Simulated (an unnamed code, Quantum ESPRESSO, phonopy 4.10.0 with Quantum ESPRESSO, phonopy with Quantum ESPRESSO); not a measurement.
# KAl3 (Pm-3m): converging finite-displacement phonons

Which setting is enough for the force constants of KAl3 (Pm-3m)?

Method: DFT PBE, scalar-relativistic, plane waves, JTH PAW pseudopotentials (first level), in Quantum ESPRESSO 7.5.

Most raw output is cut from this account.

The structure was built from a prototype and need not be the compound's stable phase.

## 1. The structure

It takes space group Pm-3m (No. 221, cubic). The conventional cell has a = 4.886 Å, b = 4.886 Å, c = 4.886 Å, α = 90.00°, β = 90.00°, γ = 90.00°. K has 12 Al at 3.45 Å nearest. Nearest to Al lie 4 K at 3.45 Å and 8 Al at 3.45 Å. Farther neighbours are not listed.

Coordinates:

```cif
data_structure
_symmetry_space_group_name_H-M 'P 1'
_symmetry_Int_Tables_number 1
_cell_length_a 4.8860
_cell_length_b 4.8860
_cell_length_c 4.8860
_cell_angle_alpha 90.000
_cell_angle_beta 90.000
_cell_angle_gamma 90.000
_cell_volume 116.64
loop_
_atom_site_label
_atom_site_type_symbol
_atom_site_fract_x
_atom_site_fract_y
_atom_site_fract_z
_atom_site_occupancy
K1 K 0.00000 0.00000 0.00000 1
Al2 Al 0.00000 0.50000 0.50000 1
Al3 Al 0.50000 0.00000 0.50000 1
Al4 Al 0.50000 0.50000 0.00000 1
```

## 2. A probe with smearing

A cheap run with smearing and empty bands tells whether the crystal has a gap, which sets the smearing width and the k meshes later on.

This step: DFT PBE, scalar-relativistic, plane waves, PAW; PAW set soft_1 (unnamed code).

The input, input.yaml:

```yaml
crystal:
  lattice:
    - [4.88595171, 0.0, 0.0]
    - [0.0, 4.88595171, 0.0]
    - [0.0, 0.0, 4.88595171]
  atoms:
    - { symbol: K, position: [0.0, 0.0, 0.0] }
    - { symbol: Al, position: [0.0, 0.5, 0.5] }
    - { symbol: Al, position: [0.5, 0.0, 0.5] }
    - { symbol: Al, position: [0.5, 0.5, 0.0] }
kpoints:
  mp_grid: { grid: [4, 4, 4] }
hamiltonian:
  xc: pbe
  pseudopotentials: { kind: paw, paw: { folder: soft_1 } }
scf:
  occupations: { method: gaussian, width: 0.1 }
output:
  forces: true
  stress: true
  eigenvalues: true
```

The run is started by

```
$ dft run input.yaml --threads 2 --pin off --max-ram 5120MiB --backend cpu --events-out ev --progress --plain --runs-dir out
```

Run time: 0.61 s. Hardware: 2 threads of Arm Neoverse V2, shared host; peak memory 0.3 GiB.

Numbers from this step:

```yaml
pressure: -3.928 GPa
volume_per_atom: 29.16 Å³
gap_on_the_k_mesh: 0 eV
```

No gap opens on this mesh, so smearing is kept; the start stands at -3.9 GPa.

## 3. The level's own cell, Quantum ESPRESSO PBE

A level has its own equilibrium cell, which is sought here. Plane waves with JTH PAW potentials: the basis doesn't move with the atoms and converges with the cutoff.

This step: DFT PBE, scalar-relativistic, plane waves, JTH PAW pseudopotentials (Quantum ESPRESSO 7.5).

The input, relax.py:

```python
import os
import numpy as np
from ase.io import read, write
from ase.calculators.espresso import Espresso, EspressoProfile
from ase.constraints import FixSymmetry
from ase.optimize import BFGS
from ase.filters import FrechetCellFilter

def calculator(label):
    return Espresso(profile=EspressoProfile(command='mpirun -n 2 pw.x -nk 2', pseudo_dir=os.path.abspath('pseudo')), directory=label,
                    pseudopotentials={'K': 'K.upf', 'Al': 'Al.upf'}, kpts=(10, 10, 10),
                    input_data=dict(ecutwfc=70.0, ecutrho=350.0, occupations='smearing', smearing='fd', degauss=0.00735, conv_thr=1e-10,
                                    mixing_beta=0.7, electron_maxstep=200, tprnfor=True, tstress=True))

atoms = read('POSCAR')
atoms.set_constraint(FixSymmetry(atoms, symprec=1e-3))
atoms.calc = calculator('relax')
opt = BFGS(FrechetCellFilter(atoms), trajectory='relax.traj')
if not opt.run(fmax=0.002, steps=80):
    raise RuntimeError('relaxation not converged')
print('cell', atoms.cell.cellpar().round(4), 'volume per atom', round(atoms.get_volume() / len(atoms), 4))
```

The input, POSCAR:

```
K  Al
 1.0000000000000000
     4.8859517099999996    0.0000000000000000    0.0000000000000000
     0.0000000000000000    4.8859517099999996    0.0000000000000000
     0.0000000000000000    0.0000000000000000    4.8859517099999996
 K   Al 
   1   3
Direct
  0.0000000000000000  0.0000000000000000  0.0000000000000000
  0.0000000000000000  0.5000000000000000  0.5000000000000000
  0.5000000000000000  0.0000000000000000  0.5000000000000000
  0.5000000000000000  0.5000000000000000  0.0000000000000000
```

The run is started by

```
$ python relax.py
```

Step by step:

| step | energy less that of the first step (eV) | volume (Å³) |
| --- | --- | --- |
| 1 | 0.0000 | 116.64 |
| 2 | -0.0259 | 115.67 |
| 3 | -0.3591 | 99.55 |
| 4 | -0.3980 | 89.64 |
| 5 | -0.4072 | 92.76 |
| 6 | -0.4073 | 92.45 |

| conventional cell, symmetrised | before | after | change |
| --- | --- | --- | --- |
| a (Å) | 4.886 | 4.522 | -7.5 % |
| b (Å) | 4.886 | 4.522 | -7.5 % |
| c (Å) | 4.886 | 4.522 | -7.5 % |
| volume (Å³/atom) | 29.16 | 23.11 | -20.7 % |

The relaxed structure:

```
CELL_PARAMETERS angstrom
4.52173 0.00000 0.00000
0.00000 4.52173 0.00000
0.00000 0.00000 4.52173
ATOMIC_POSITIONS crystal
K 0.00000 0.00000 0.00000
Al 0.00000 0.50000 0.50000
Al 0.50000 0.00000 0.50000
Al 0.50000 0.50000 0.00000
```

Numbers from this step:

| Item | Value |
| --- | --- |
| volume per atom | 23.11 Å³ |

The cutoff is raised for this step, since the stress converges more slowly than the forces and a low one would shrink the cell.

## 4. Displaced cells, cutoff 52 Ry

At the zone centre all cells move alike, so single atoms of the unit cell are moved, by 0.02 Å along the few directions that symmetry leaves unlike.

The input, forces.py:

```python
import os
import numpy as np
from ase.io import read, write
from ase.calculators.espresso import Espresso, EspressoProfile
from glob import glob

def calculator(label):
    return Espresso(profile=EspressoProfile(command='mpirun -n 2 pw.x -nk 2', pseudo_dir=os.path.abspath('pseudo')), directory=label,
                    pseudopotentials={'K': 'K.upf', 'Al': 'Al.upf'}, kpts=(10, 10, 10),
                    input_data=dict(ecutwfc=52.0, ecutrho=260.0, occupations='smearing', smearing='fd', degauss=0.00735, conv_thr=1e-10,
                                    mixing_beta=0.7, electron_maxstep=200, tprnfor=True, tstress=False))

forces = []
for name in sorted(glob('POSCAR-*')):
    atoms = read(name, format='vasp')
    atoms.calc = calculator(name.replace('POSCAR', 'disp'))
    forces.append(atoms.get_forces())
    print(name, 'energy', round(atoms.get_potential_energy(), 6), 'eV  largest force', round(float(abs(forces[-1]).max()), 5), 'eV/A', flush=True)
np.save('forces.npy', np.array(forces))
```

The input, POSCAR:

```
K  Al
 1.0000000000000000
     4.5217289999999970    0.0000000000000000    0.0000000000000000
     0.0000000000000000    4.5217289999999970    0.0000000000000000
     0.0000000000000000    0.0000000000000000    4.5217289999999970
 K   Al 
   1   3
Direct
  0.0000000000000000  0.0000000000000000  0.0000000000000000
  0.0000000000000000  0.5000000000000000  0.5000000000000000
  0.5000000000000000  0.0000000000000000  0.5000000000000000
  0.5000000000000000  0.5000000000000000  0.0000000000000000
```

The input, displace.py:

```python
import phonopy
from phonopy.interface.calculator import read_crystal_structure, write_supercells_with_displacements

cell, info = read_crystal_structure('POSCAR', interface_mode='vasp')
ph = phonopy.Phonopy(cell, supercell_matrix=[1, 1, 1], primitive_matrix='P')
ph.generate_displacements(distance=0.02)
write_supercells_with_displacements('vasp', ph.supercell, ph.supercells_with_displacements)
ph.save('phonopy_disp.yaml')
print(len(ph.supercells_with_displacements), 'displaced supercells of', len(ph.supercell), 'atoms')
```

The run is started by

```
$ python displace.py
$ python forces.py
```

The largest force components lie between 0.036 and 0.10 eV/Å. The forces are taken at 52 Ry, well under the cutoff of the relaxation, so they carry a larger basis error.

## 5. From forces to phonons, cutoff 52 Ry

Forces over shifts give the constants, symmetry fills in the rest, and the drift of the forces is removed so that the acoustic modes vanish at Γ.

The input, phonons.py:

```python
import numpy as np
import phonopy

ph = phonopy.load('phonopy_disp.yaml', produce_fc=False, is_nac=False)
f = np.load('forces.npy')
ph.forces = f - f.mean(axis=1, keepdims=True)
ph.produce_force_constants()
ph.symmetrize_force_constants()
ph.run_qpoints([[0, 0, 0]])
print('THz', np.round(ph.qpoints.frequencies[0], 3))
ph.set_irreps([0, 0, 0], degeneracy_tolerance=0.05)
ph.show_irreps()
```

The run is started by

```
$ python phonons.py
```

Worked out from the results:

* highest optical zone-centre mode (no LO-TO term): 245.1 cm⁻¹
* lowest optical zone-centre mode: -55.95 cm⁻¹

No LO-TO term; unit eigenvectors of the mass-weighted matrix. The modes at Γ (shares of kinetic energy by element, %) (negative means imaginary):

| mode | frequency (cm⁻¹) | symmetry | K % | Al % |
| --- | --- | --- | --- | --- |
| 1 | -56.0 | T1u | 8 | 92 |
| 2 | -56.0 | T1u | 8 | 92 |
| 3 | -56.0 | T1u | 8 | 92 |
| 4 | 0.0 | T1u | 33 | 67 |
| 5 | 0.0 | T1u | 33 | 67 |
| 6 | 0.0 | T1u | 33 | 67 |
| 7 | 157.2 | T2u | 0 | 100 |
| 8 | 157.2 | T2u | 0 | 100 |
| 9 | 157.2 | T2u | 0 | 100 |
| 10 | 245.1 | T1u | 59 | 41 |
| 11 | 245.1 | T1u | 59 | 41 |
| 12 | 245.1 | T1u | 59 | 41 |

Displacements in mode 1 (-56.0 cm⁻¹), the largest set to 1:
```
K1  -0.27  0.02  0.00
Al2  1.00  0.02  0.00
Al3 -0.31 -0.06  0.00
Al4 -0.31  0.02  0.00
```

Displacements in mode 12 (245.1 cm⁻¹), the largest set to 1:
```
K1   0.00 -0.01  1.00
Al2  0.00  0.01 -0.70
Al3  0.00  0.00 -0.70
Al4  0.00  0.01 -0.04
```

The lowest optical mode at Γ is imaginary, 56i cm⁻¹.

## 6. Displaced cells, cutoff 16 Ry

The cutoff sets the plane-wave basis or, with atomic orbitals, the real-space grid on which the energy ripples as atoms move; second derivatives magnify both errors, so it is scanned.

forces.py, as its differences from that of step 4:

```diff
@@ -9,3 +9,3 @@
                     pseudopotentials={'K': 'K.upf', 'Al': 'Al.upf'}, kpts=(10, 10, 10),
-                    input_data=dict(ecutwfc=52.0, ecutrho=260.0, occupations='smearing', smearing='fd', degauss=0.00735, conv_thr=1e-10,
+                    input_data=dict(ecutwfc=16.0, ecutrho=80.0, occupations='smearing', smearing='fd', degauss=0.00735, conv_thr=1e-10,
                                     mixing_beta=0.7, electron_maxstep=200, tprnfor=True, tstress=False))
```

POSCAR is that of step 4.

displace.py is that of step 4.

The run is started by

```
$ python displace.py
$ python forces.py
```

The largest force components lie between 0.037 and 0.10 eV/Å.

## 7. Force constants by phonopy, cutoff 16 Ry

phonons.py is that of step 5.

The run is started by

```
$ python phonons.py
```

The highest optical mode goes from 245 cm⁻¹ in the first run to 249 cm⁻¹ in the same cell.

## 8. The two compared: Quantum ESPRESSO PBE JTH PAW 52 (own cell) and Quantum ESPRESSO PBE JTH PAW 16

Both runs label their modes, so like is set beside like.

Worked out from the results:

```yaml
root_mean_square_difference: 3.37 cm⁻¹
largest_difference: 4.24 cm⁻¹
```

Optical modes, paired by symmetry label. Frequencies side by side, by row:

| q (reciprocal lattice) | mode | Quantum ESPRESSO PBE JTH PAW 52 (own cell) (cm⁻¹) | Quantum ESPRESSO PBE JTH PAW 16 (cm⁻¹) |
| --- | --- | --- | --- |
| 0 0 0 | 1 | -55.95 | -51.71 |
| 0 0 0 | 2 | -55.95 | -51.71 |
| 0 0 0 | 3 | -55.95 | -51.71 |
| 0 0 0 | 7 | 157.2 | 159.1 |
| 0 0 0 | 8 | 157.2 | 159.1 |
| 0 0 0 | 9 | 157.2 | 159.1 |
| 0 0 0 | 10 | 245.1 | 248.7 |
| 0 0 0 | 11 | 245.1 | 248.7 |
| 0 0 0 | 12 | 245.1 | 248.7 |

The largest difference on the solved modes is 4.2 cm⁻¹, 1.7 % of the first level's highest frequency, on a mode that goes from 56i to 52i cm⁻¹.

## 9. Displaced cells, cutoff 24 Ry

forces.py, as its differences from that of step 6:

```diff
@@ -9,3 +9,3 @@
                     pseudopotentials={'K': 'K.upf', 'Al': 'Al.upf'}, kpts=(10, 10, 10),
-                    input_data=dict(ecutwfc=16.0, ecutrho=80.0, occupations='smearing', smearing='fd', degauss=0.00735, conv_thr=1e-10,
+                    input_data=dict(ecutwfc=24.0, ecutrho=120.0, occupations='smearing', smearing='fd', degauss=0.00735, conv_thr=1e-10,
                                     mixing_beta=0.7, electron_maxstep=200, tprnfor=True, tstress=False))
```

POSCAR is that of step 6.

displace.py is that of step 6.

The run is started by

```
$ python displace.py
$ python forces.py
```

The largest force components lie between 0.036 and 0.10 eV/Å.

## 10. Force constants by phonopy, cutoff 24 Ry

phonons.py is that of step 7.

The run is started by

```
$ python phonons.py
```

The highest optical mode goes from 245.1 cm⁻¹ in the first run to 245.6 cm⁻¹ in the same cell.

## 11. The two compared: Quantum ESPRESSO PBE JTH PAW 52 (own cell) and Quantum ESPRESSO PBE JTH PAW 24

Modes are paired by rank here, not by symmetry.

Worked out from the results:

```yaml
root_mean_square_difference: 0.64 cm⁻¹
largest_difference: 1.01 cm⁻¹
```

Mode numbers are those of the first run; the acoustic modes at Γ are left out. Frequencies side by side, by row:

| q (reciprocal lattice) | mode | Quantum ESPRESSO PBE JTH PAW 52 (own cell) (cm⁻¹) | Quantum ESPRESSO PBE JTH PAW 24 (cm⁻¹) |
| --- | --- | --- | --- |
| 0 0 0 | 1 | -55.95 | -56.96 |
| 0 0 0 | 2 | -55.95 | -56.96 |
| 0 0 0 | 3 | -55.95 | -56.96 |
| 0 0 0 | 7 | 157.2 | 157.3 |
| 0 0 0 | 8 | 157.2 | 157.3 |
| 0 0 0 | 9 | 157.2 | 157.3 |
| 0 0 0 | 10 | 245.1 | 245.6 |
| 0 0 0 | 11 | 245.1 | 245.6 |
| 0 0 0 | 12 | 245.1 | 245.6 |

The largest difference on the solved modes is 1.01 cm⁻¹, 0.41 % of the first level's highest frequency.

## 12. Displaced cells, cutoff 32 Ry

forces.py, as its differences from that of step 9:

```diff
@@ -9,3 +9,3 @@
                     pseudopotentials={'K': 'K.upf', 'Al': 'Al.upf'}, kpts=(10, 10, 10),
-                    input_data=dict(ecutwfc=24.0, ecutrho=120.0, occupations='smearing', smearing='fd', degauss=0.00735, conv_thr=1e-10,
+                    input_data=dict(ecutwfc=32.0, ecutrho=160.0, occupations='smearing', smearing='fd', degauss=0.00735, conv_thr=1e-10,
                                     mixing_beta=0.7, electron_maxstep=200, tprnfor=True, tstress=False))
```

POSCAR is that of step 9.

displace.py is that of step 9.

The run is started by

```
$ python displace.py
$ python forces.py
```

The largest force components lie between 0.036 and 0.10 eV/Å.

## 13. From forces to phonons, cutoff 32 Ry

phonons.py is that of step 10.

The run is started by

```
$ python phonons.py
```

The highest optical mode goes from 245.1 cm⁻¹ in the first run to 245.0 cm⁻¹ in the same cell.

## 14. Side by side: Quantum ESPRESSO PBE JTH PAW 52 (own cell) and Quantum ESPRESSO PBE JTH PAW 32

Worked out from the results:

```yaml
root_mean_square_difference: 0.35 cm⁻¹
largest_difference: 0.59 cm⁻¹
```

Mode numbers are those of the first run; the acoustic modes at Γ are left out. Frequencies side by side, by row:

| q (reciprocal lattice) | mode | Quantum ESPRESSO PBE JTH PAW 52 (own cell) (cm⁻¹) | Quantum ESPRESSO PBE JTH PAW 32 (cm⁻¹) |
| --- | --- | --- | --- |
| 0 0 0 | 1 | -55.95 | -55.36 |
| 0 0 0 | 2 | -55.95 | -55.36 |
| 0 0 0 | 3 | -55.95 | -55.36 |
| 0 0 0 | 7 | 157.2 | 157.2 |
| 0 0 0 | 8 | 157.2 | 157.2 |
| 0 0 0 | 9 | 157.2 | 157.2 |
| 0 0 0 | 10 | 245.1 | 245 |
| 0 0 0 | 11 | 245.1 | 245 |
| 0 0 0 | 12 | 245.1 | 245 |

The largest difference on the solved modes is 0.59 cm⁻¹, 0.24 % of the first level's highest frequency.

## 15. Displaced cells, cutoff 40 Ry

forces.py, as its differences from that of step 12:

```diff
@@ -9,3 +9,3 @@
                     pseudopotentials={'K': 'K.upf', 'Al': 'Al.upf'}, kpts=(10, 10, 10),
-                    input_data=dict(ecutwfc=32.0, ecutrho=160.0, occupations='smearing', smearing='fd', degauss=0.00735, conv_thr=1e-10,
+                    input_data=dict(ecutwfc=40.0, ecutrho=200.0, occupations='smearing', smearing='fd', degauss=0.00735, conv_thr=1e-10,
                                     mixing_beta=0.7, electron_maxstep=200, tprnfor=True, tstress=False))
```

POSCAR is that of step 12.

displace.py is that of step 12.

The run is started by

```
$ python displace.py
$ python forces.py
```

The largest force components lie between 0.036 and 0.10 eV/Å.

## 16. From forces to phonons, cutoff 40 Ry

phonons.py is that of step 13.

The run is started by

```
$ python phonons.py
```

The highest optical mode goes from 245.1 cm⁻¹ in the first run to 245.1 cm⁻¹ in the same cell.

## 17. Side by side: Quantum ESPRESSO PBE JTH PAW 52 (own cell) and Quantum ESPRESSO PBE JTH PAW 40

Worked out from the results:

```yaml
root_mean_square_difference: 0.08 cm⁻¹
largest_difference: 0.13 cm⁻¹
```

Mode numbers are those of the first run; the acoustic modes at Γ are left out. Frequencies side by side, by row:

| q (reciprocal lattice) | mode | Quantum ESPRESSO PBE JTH PAW 52 (own cell) (cm⁻¹) | Quantum ESPRESSO PBE JTH PAW 40 (cm⁻¹) |
| --- | --- | --- | --- |
| 0 0 0 | 1 | -55.95 | -56.08 |
| 0 0 0 | 2 | -55.95 | -56.08 |
| 0 0 0 | 3 | -55.95 | -56.08 |
| 0 0 0 | 7 | 157.2 | 157.3 |
| 0 0 0 | 8 | 157.2 | 157.3 |
| 0 0 0 | 9 | 157.2 | 157.3 |
| 0 0 0 | 10 | 245.1 | 245.1 |
| 0 0 0 | 11 | 245.1 | 245.1 |
| 0 0 0 | 12 | 245.1 | 245.1 |

The largest difference on the solved modes is 0.13 cm⁻¹, 0.053 % of the first level's highest frequency.

## 18. All levels side by side

Results are set side by side.

Optical modes at the zone centre, no LO-TO term. Levels:

| level | volume (Å³/atom) | highest (cm⁻¹) | median (cm⁻¹) | lowest optical (cm⁻¹) | imaginary modes |
| --- | --- | --- | --- | --- | --- |
| Quantum ESPRESSO PBE JTH PAW 52 (own cell) | 23.11 | 245.1 | 157.2 | -56 | 3 |
| Quantum ESPRESSO PBE JTH PAW 16 | 23.11 | 248.7 | 159.1 | -51.7 | 3 |
| Quantum ESPRESSO PBE JTH PAW 24 | 23.11 | 245.6 | 157.3 | -57 | 3 |
| Quantum ESPRESSO PBE JTH PAW 32 | 23.11 | 245 | 157.2 | -55.4 | 3 |
| Quantum ESPRESSO PBE JTH PAW 40 | 23.11 | 245.1 | 157.3 | -56.1 | 3 |

The highest mode spans 245.0 to 248.7 cm⁻¹ over the rows.

## 19. Summary of results

```json
{"space group after relaxation": "Pm-3m", "highest and lowest optical mode, Quantum ESPRESSO PBE JTH PAW 52 (own cell)": "245 and -56 cm⁻¹", "highest and lowest optical mode, Quantum ESPRESSO PBE JTH PAW 16": "249 and -52 cm⁻¹", "highest and lowest optical mode, Quantum ESPRESSO PBE JTH PAW 24": "246 and -57 cm⁻¹", "highest and lowest optical mode, Quantum ESPRESSO PBE JTH PAW 32": "245 and -55 cm⁻¹", "highest and lowest optical mode, Quantum ESPRESSO PBE JTH PAW 40": "245 and -56 cm⁻¹", "highest optical zone-centre mode (no LO-TO term) (first level)": "245.1 cm⁻¹"}
```

Of the settings tried, Quantum ESPRESSO PBE JTH PAW 24, Quantum ESPRESSO PBE JTH PAW 32 and Quantum ESPRESSO PBE JTH PAW 40 hold all modes within 2 cm⁻¹ of the first run, whose highest mode lies at 245 cm⁻¹. With Quantum ESPRESSO PBE the optical modes of KAl3 at the zone centre run from 56i to 245 cm⁻¹, so the structure is a saddle point at this level. Every level has imaginary modes at the zone centre, so this structure is a saddle point. Against the first run, Quantum ESPRESSO PBE JTH PAW 40 comes nearest (0.1 cm⁻¹ at most) and Quantum ESPRESSO PBE JTH PAW 16 is farthest (4.2 cm⁻¹). The first run is the reference of this series, not a converged limit; all members share its relaxed cell. These are harmonic frequencies at zero temperature: anharmonic shifts and linewidths and thermal expansion are left out. In a metal the frequencies hang on the k mesh and the smearing, most of all near Kohn anomalies. The structure is a hypothetical one, built on a prototype.

[Host names and launcher messages were left out of these logs when they were recorded.]

[Logs are printed without paths, hosts, clocks, repeated set-up lines and the standing remarks that a program may print on its own settings, such as how far it seeks lower states.]

[Hosts, paths, dates, database ids (printed as entryN), source tags and the programs' standing remarks are cut or masked in the printed files.]
